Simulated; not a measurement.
# Y2ClO2F (built on the sites of a database entry of YOF), mode at q = (-0.5, -0.5, 0) of 158.7i cm⁻¹, pattern of space group no. 113: energy from the parent against largest atomic shift, fitted and tested on a withheld row

System: Y2ClO2F (built on the sites of a database entry of YOF), mode at q = (-0.5, -0.5, 0) of 158.7i cm⁻¹, pattern of space group no. 113, 4 Y, 4 O, 2 F and 2 Cl in the cell. Cell as run: a = 5.611, b = 5.611, c = 5.839 Å, angles 90.0, 90.0, 90.0°, 12 atoms. From the study “Y2ClO2F (built on the sites of a database entry of YOF): a soft mode frozen in”.

Method: DFT PBEsol, scalar-relativistic, plane waves, PAW. Settings shared by all rows: cutoff 420 eV. Each path keeps the symmetry of its pattern, so a lower phase may lie along a pattern not tried. The q mesh stands for a supercell only 7.9 Å across, so branches between the solved wavevectors are rough. The starting cell was built on a prototype and not taken from a measurement, so the phase need not exist.

Results; the value marked ? is withheld:

```csv
largest atomic shift (Å),energy from the parent (meV/atom)
0,0.00
0.04,-0.35
0.08,-1.40
0.14,-4.17
0.22,-9.73
0.32,-18.39
0.45,?
0.6,-29.51
```

**Question.** What energy from the parent should the row at largest atomic shift = 0.45 Å hold? Fit a suitable law to the other rows.

**Law.** Measured from the parent, where it is zero, the energy is expanded in even powers of the amplitude, as for a mode whose two signs are alike. In symbols, E = c2 u² + c4 u⁴ + c6 u⁶, with energy from the parent in meV/atom.

**Fit.** Least squares on 6 rows gives c2 = -220.639, c4 = 407.172 and c6 = -61.0713.

```
largest atomic shift (Å)  computed      fit  computed − fit
                    0.04     -0.35   -0.352           0.002
                    0.08     -1.40   -1.395          -0.005
                    0.14     -4.17   -4.169          -0.001
                    0.22     -9.73   -9.732           0.002
                    0.32    -18.39  -18.390           0.000
                     0.6    -29.51  -29.510           0.000
```

The quadratic term is negative, so the parent is unstable along this mode; the fit's minimum lies at u = 0.538 Å, 31.2 meV/atom down.

**Prediction.** At largest atomic shift = 0.45 Å the law predicts -28.490 meV/atom. The computed value is -28.50 meV/atom, 0.010 below the prediction (under 0.1 % of it). The row lies between fitted rows, so this is an interpolation. The miss is 4.4 times the rms residual of the fit, 0.002.

Wall times in the study that this comes from, which may hold more runs than are used here (PBEsol, Y2ClO2F, cutoff 420 eV), all on 8 threads of Arm Neoverse V2, shared host:

| run | atoms | k-mesh | q-mesh | runs | wall time |
| --- | --- | --- | --- | --- | --- |
| SCF | 6 | 6×6×4 | – | 1 | 1.1 s |
| cell relaxation | 6 | 6×6×4 | – | 3 | 2.6 to 8 s each |
| DFPT phonons | 6 | 6×6×4 | – | 1 | 44 s |
| DFPT phonons | 6 | 6×6×4 | 2×2×2 | 1 | 2.1 min |
| SCF | 12 | 4×4×4 | – | 8 | 2.3 to 2.5 s each |

[Logs are printed without paths, hosts, clocks, repeated set-up lines and the standing remarks that a program may print on its own settings, such as how far it seeks lower states.]

[Hosts, paths, dates, database ids (printed as entryN), source tags and the programs' standing remarks are cut or masked in the printed files.]
